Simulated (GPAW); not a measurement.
# TeWS (2H monolayer): sheet polarisability

What do local fields do to the response of TeWS (2H monolayer)?

Main program and level: GPAW 26.7.0; LDA and many-body steps on it, plane waves.

## 1. Starting point

The cell holds 3 atoms: 1 W, 1 S and 1 Te. Cell: a = 3.288 Å, b = 3.288 Å, c = 14.400 Å, α = 90.0°, β = 90.0°, γ = 120.0°. Vacuum lies along c.

As a file:

```xyz
3
Lattice="3.2882 0.0000 0.0000 -1.6441 2.8477 0.0000 0.0000 0.0000 14.4000" Properties=species:S:1:pos:R:3
W     0.0000    1.8985    7.3405
S     1.6441    0.9492    8.8104
Te    1.6441    0.9492    5.4491
```

The structure was relaxed with LDA. The runs that relaxed it are not among those shown. Spin-orbit coupling is left out unless a step names it.

## 2. Empty states on the mesh, 18×18×1 mesh, 79 bands

This step: GPAW 26.7.0; DFT, LDA, plane waves, PAW.

The sums over transitions need many empty states on a uniform mesh; this step solves for them.

File run.py:

```python
import json
import numpy as np
from gpaw.mpi import world
from gpaw import GPAW

calc = GPAW('gs.gpw').fixed_density(kpts={'size': (18, 18, 1), 'gamma': True},
    nbands=92,
    convergence={'bands': 79},
    txt='nscf.txt')
calc.write('full.gpw', mode='all')
res = {}
kpts = calc.get_ibz_k_points()
res['kpts'] = kpts
res['eigenvalues'] = [calc.get_eigenvalues(kpt=k) for k in range(len(kpts))]
res['n_electrons'] = calc.get_number_of_electrons()

if world.rank == 0:
    with open('result.json', 'w') as f:
        json.dump(res, f, default=lambda x: x.tolist())
```

Launch:

```sh
$ mpirun -n 12 gpaw python run.py
```

Numbers of over 12 decimals in the logs are rounded to 6 here.

The log of the run:

```text
Diagonalizing LCAO Hamiltonian
Converting LCAO to pw mode
convergence criteria:
- Maximum integral of absolute [eigenst]ate change: 4e-08 eV^2 / valence electron
maximum number of iterations: 100

SCF iterations
|iter     |     time |      energy | eigst |  dens |
|iter:   1|  |             | +3.78 |       |
|iter:   2|  |             | +2.54 |       |
|iter:   3|  |             | +1.45 |       |
[...]
|iter:  11|  |             | -6.43 |       |
|iter:  12|  |             | -7.02 |       |
|iter:  13|  |             | -7.55c|       |
SCF steps: 13
  __  _  _
 | _ |_)|_||  |
 |__||  | ||/\| - 26.7.0

Input parameters:
  mode=PW(ecut=450.000000),
  convergence={'bands': 79},
  gpts=array([18, 18, 72]),
  kpts=MonkhorstPack(size=(18, 18, 1), gamma=True),
  maxiter=100,
  nbands=92,
  occupations=Occupations(name='fermi-dirac', width=0.001, fixmagmom=False),
  parallel={},
  xc=XC(name='LDA')
# Writing to full.gpw (mode='all')
  [... matrices ...]

timing:  # [seconds]
  Total: 0.100  # ━━━━━━━━━━━━━━━━━━━━━━━━━━━━━━━━━━━━━━━━━━━━━━━━━━━━━━━━━━━
```

Run time: 24 s. Hardware: 12 MPI ranks of Arm Neoverse V2, shared host; peak memory 2.2 GiB.

Numbers from this step:

* gap: 1.423 eV
* k of the valence top: 0, 0, 0
* k of the conduction bottom: 0.3889, -0.1667, 0
* least direct gap: 1.731 eV
* k points computed: 37
* lowest point of the top converged band, above the valence top: 32.16 eV

On this mesh the gap is 1.423 eV.

## 3. RPA response

The response function is computed on a frequency grid, with local fields up to the given cutoff.

This step: linear response, RPA, on LDA, plane waves, PAW.

File run.py:

```python
import json
import numpy as np
from gpaw.mpi import world
from gpaw.response.df import DielectricFunction

df = DielectricFunction('full.gpw',
    ecut=50,
    nbands=79,
    eta=0.2,
    frequencies={'type': 'nonlinear', 'domega0': 0.05, 'omega2': 10.0},
    intraband=False,
    truncation='2D',
    txt='df.txt')
res = {'optical': {}, 'eels': []}
for d in 'x':
    y0, y = df.get_polarizability(direction=d, xc='RPA', filename=None)
    res['optical'][d] = [y0.real, y0.imag, y.real, y.imag]
res['w'] = df.get_frequencies()
for q_c in [[0.0555555556, 0, 0], [0.2222222222, 0, 0], [0.5, 0, 0], [0.7777777778, 0, 0], [1.2222222222, 0, 0]]:
    res['eels'].append(df.get_eels_spectrum(q_c=q_c, xc='RPA', filename=None))

if world.rank == 0:
    with open('result.json', 'w') as f:
        json.dump(res, f, default=lambda x: x.tolist())
```

Launch:

```sh
$ mpirun -n 12 gpaw python run.py
```

The log of the run:

```text
Using integrator: PointIntegrator
NonLinearFrequencyDescriptor(from 0.000 to 110.087 eV, 397 points)
Nonperiodic BCs:  [False False  True]
Using integrator: PointIntegrator
NonLinearFrequencyDescriptor(from 0.000 to 110.087 eV, 397 points)
Nonperiodic BCs:  [False False  True]

Calculating chi0 body with:
    Ground state adapter containing:
    Number of spins: 1
    Number of kpoints: 324
    Number of irreducible kpoints: 37
    Number of completely occupied states: 13
    Number of partially occupied states: 13
    Occupied states memory: 4.62744140625 M / cpu

    Linear response parametrization:
    q_c: [0.0, 0.0, 0.0]
    Number of frequency points: 397
    Planewave cutoff: 50.0
    Number of bands: 79
    Number of planewaves: 95
    Broadening (eta): 0.2
    comm.size: 12
    kncomm.size: 12
    blockcomm.size: 1

    Memory estimate of potentially large arrays:
        chi0_wGG: 54.671097 M / cpu
Integrating chi0 body.

Symmetries of q_c:
    Direct symmetries (Uq -> q): 6
    Indirect symmetries (TUq -> q): 6
In total 12 allowed symmetries.

  [... matrices ...]
37 groups of equivalent kpoints. 88.580247% reduction.

Integral kind: spectral function

Calculating chi0 optical extensions with:
    Ground state adapter containing:
    Number of spins: 1
    Number of kpoints: 324
    Number of irreducible kpoints: 37
    Number of completely occupied states: 13
    Number of partially occupied states: 13
    Occupied states memory: 4.62744140625 M / cpu

    Linear response parametrization:
    Number of frequency points: 397
    Planewave cutoff: 50.0
    Number of bands: 79
    Number of planewaves: 95
    Broadening (eta): 0.2
Integrating chi0 head and wings.

Symmetries of q_c:
    Direct symmetries (Uq -> q): 6
    Indirect symmetries (TUq -> q): 6
In total 12 allowed symmetries.

  [... matrices ...]
37 groups of equivalent kpoints. 88.580247% reduction.

Integral kind: spectral function wings

Calculating chi0 body with:
    Ground state adapter containing:
    Number of spins: 1
    Number of kpoints: 324
    Number of irreducible kpoints: 37
    Number of completely occupied states: 13
    Number of partially occupied states: 13
    Occupied states memory: 4.62744140625 M / cpu

    Linear response parametrization:
    q_c: [0.0555555556, 0.0, 0.0]
    Number of frequency points: 397
    Planewave cutoff: 50.0
    Number of bands: 79
    Number of planewaves: 95
    Broadening (eta): 0.2
    comm.size: 12
    kncomm.size: 12
    blockcomm.size: 1

    Memory estimate of potentially large arrays:
        chi0_wGG: 54.671097 M / cpu
Integrating chi0 body.

Symmetries of q_c:
    Direct symmetries (Uq -> q): 2
    Indirect symmetries (TUq -> q): 0
In total 2 allowed symmetries.

  [... matrices ...]
171 groups of equivalent kpoints. 47.222222% reduction.

Integral kind: spectral function

[... 4 further calls ...]
```

Elapsed: 31 s, on 12 MPI ranks; peak memory 5.8 GiB; 6.3 min of CPU time.

This step gave:

```
static polarisability of the sheet (Å) : 7.355
the same without local fields          : 7.742
```

The static value is 7.36.

RPA, broadening 0.2 eV. The Im polarisability of the sheet by photon energy; read off at these points:

```
photon energy (eV)  xx, no local fields (Å)  xx, local fields (Å)
               0.0                        0                     0
               1.0                    0.445                 0.394
               2.0                     5.87                  4.76
               2.2                     7.07                  6.28
               3.0                     10.3                  10.1
               3.2                     10.7                  10.6
               3.8                     11.1                  11.0
               4.0                     9.06                  9.05
               5.0                     5.75                  5.56
               6.0                     4.86                  4.45
               7.0                     3.26                  3.23
               8.0                     2.38                  2.32
               9.0                     2.48                  2.25
              10.0                     2.28                  2.05
              11.0                     1.73                  1.55
              12.0                     1.34                  1.17
              13.0                    0.987                 0.847
              14.0                    0.812                 0.724
              15.0                    0.699                 0.628
              16.0                    0.483                 0.459
              17.0                    0.364                 0.421
              18.0                    0.240                 0.344
              19.0                    0.185                 0.265
              20.0                    0.144                 0.215
              21.0                    0.116                 0.183
              22.0                    0.106                 0.152
              23.0                   0.0893                 0.134
              24.0                   0.0740                 0.109
              25.0                   0.0618                0.0867
              26.0                   0.0531                0.0746
              27.0                   0.0503                0.0640
              28.0                   0.0468                0.0574
              29.0                   0.0432                0.0551
              30.0                   0.0432                0.0478
              31.0                   0.0436                0.0459
              32.0                   0.0387                0.0422
              33.0                   0.0337                0.0361
              34.0                   0.0321                0.0328
              35.0                   0.0280                0.0282
              36.0                   0.0229                0.0234
              37.0                   0.0202                0.0188
              38.0                   0.0220                0.0160
              39.0                   0.0534                0.0156
```

## 4. RPA response, local-field cutoff (18×18×1 mesh, 79 bands, screening to 15 eV, broadening 0.2 eV)

Changes to run.py since step 3:

```diff
@@ -6,3 +6,3 @@
 df = DielectricFunction('full.gpw',
-    ecut=50,
+    ecut=15,
     nbands=79,
@@ -18,3 +18,3 @@
 res['w'] = df.get_frequencies()
-for q_c in [[0.0555555556, 0, 0], [0.2222222222, 0, 0], [0.5, 0, 0], [0.7777777778, 0, 0], [1.2222222222, 0, 0]]:
+for q_c in [[0.5, 0, 0]]:
     res['eels'].append(df.get_eels_spectrum(q_c=q_c, xc='RPA', filename=None))
```

Launch:

```sh
$ mpirun -n 12 gpaw python run.py
```

The log of the run:

```text
Using integrator: PointIntegrator
NonLinearFrequencyDescriptor(from 0.000 to 110.087 eV, 397 points)
Nonperiodic BCs:  [False False  True]
Using integrator: PointIntegrator
NonLinearFrequencyDescriptor(from 0.000 to 110.087 eV, 397 points)
Nonperiodic BCs:  [False False  True]

Calculating chi0 body with:
    Ground state adapter containing:
    Number of spins: 1
    Number of kpoints: 324
    Number of irreducible kpoints: 37
    Number of completely occupied states: 13
    Number of partially occupied states: 13
    Occupied states memory: 4.62744140625 M / cpu

    Linear response parametrization:
    q_c: [0.0, 0.0, 0.0]
    Number of frequency points: 397
    Planewave cutoff: 15.0
    Number of bands: 79
    Number of planewaves: 9
    Broadening (eta): 0.2
    comm.size: 12
    kncomm.size: 12
    blockcomm.size: 1

    Memory estimate of potentially large arrays:
        chi0_wGG: 0.490677 M / cpu
Integrating chi0 body.

Symmetries of q_c:
    Direct symmetries (Uq -> q): 6
    Indirect symmetries (TUq -> q): 6
In total 12 allowed symmetries.

  [... matrices ...]
37 groups of equivalent kpoints. 88.580247% reduction.

Integral kind: spectral function

Calculating chi0 optical extensions with:
    Ground state adapter containing:
    Number of spins: 1
    Number of kpoints: 324
    Number of irreducible kpoints: 37
    Number of completely occupied states: 13
    Number of partially occupied states: 13
    Occupied states memory: 4.62744140625 M / cpu

    Linear response parametrization:
    Number of frequency points: 397
    Planewave cutoff: 15.0
    Number of bands: 79
    Number of planewaves: 9
    Broadening (eta): 0.2
Integrating chi0 head and wings.

Symmetries of q_c:
    Direct symmetries (Uq -> q): 6
    Indirect symmetries (TUq -> q): 6
In total 12 allowed symmetries.

  [... matrices ...]
37 groups of equivalent kpoints. 88.580247% reduction.

Integral kind: spectral function wings

Calculating chi0 body with:
    Ground state adapter containing:
    Number of spins: 1
    Number of kpoints: 324
    Number of irreducible kpoints: 37
    Number of completely occupied states: 13
    Number of partially occupied states: 13
    Occupied states memory: 4.62744140625 M / cpu

    Linear response parametrization:
    q_c: [0.5, 0.0, 0.0]
    Number of frequency points: 397
    Planewave cutoff: 15.0
    Number of bands: 79
    Number of planewaves: 20
    Broadening (eta): 0.2
    comm.size: 12
    kncomm.size: 12
    blockcomm.size: 1

    Memory estimate of potentially large arrays:
        chi0_wGG: 2.423095703125 M / cpu
Integrating chi0 body.

Symmetries of q_c:
    Direct symmetries (Uq -> q): 2
    Indirect symmetries (TUq -> q): 2
In total 4 allowed symmetries.

  [... matrices ...]
91 groups of equivalent kpoints. 71.913580% reduction.

Integral kind: spectral function
```

Elapsed: 8.2 s, on 12 MPI ranks; peak memory 3.9 GiB.

Numbers from this step:

| Property | Result |
| --- | --- |
| static polarisability of the sheet (Å) | 7.742 |
| the same without local fields | 7.742 |

The static value is 7.74.

RPA, broadening 0.2 eV. Table of Im polarisability of the sheet by photon energy; read off at these points:

| photon energy (eV) | xx, no local fields (Å) | xx, local fields (Å) |
| --- | --- | --- |
| 0.0 | 0 | 0 |
| 2.0 | 5.87 | 5.87 |
| 3.2 | 10.7 | 10.7 |
| 4.0 | 9.06 | 9.06 |
| 6.0 | 4.86 | 4.86 |
| 8.0 | 2.38 | 2.38 |
| 10.0 | 2.28 | 2.28 |
| 12.0 | 1.34 | 1.34 |
| 14.0 | 0.812 | 0.812 |
| 16.0 | 0.483 | 0.483 |
| 18.0 | 0.240 | 0.240 |
| 20.0 | 0.144 | 0.144 |
| 22.0 | 0.106 | 0.106 |
| 24.0 | 0.0740 | 0.0740 |
| 26.0 | 0.0531 | 0.0531 |
| 28.0 | 0.0468 | 0.0468 |
| 30.0 | 0.0432 | 0.0432 |
| 32.0 | 0.0387 | 0.0387 |
| 34.0 | 0.0321 | 0.0321 |
| 36.0 | 0.0229 | 0.0229 |
| 38.0 | 0.0220 | 0.0220 |

(Part 1 of 2 ends here.)

[Paths, hosts, dates, memory and timing lines, banners, echoed tables and standing remarks are left out of the program output.]

[Logs are printed without paths, hosts, clocks, repeated set-up lines and the standing remarks that a program may print on its own settings, such as how far it seeks lower states.]

[Runs of the session that timed out or met a known fault of the program may be left out.]

[Hosts, paths, dates, database ids (printed as entryN), source tags and the programs' standing remarks are cut or masked in the printed files.]
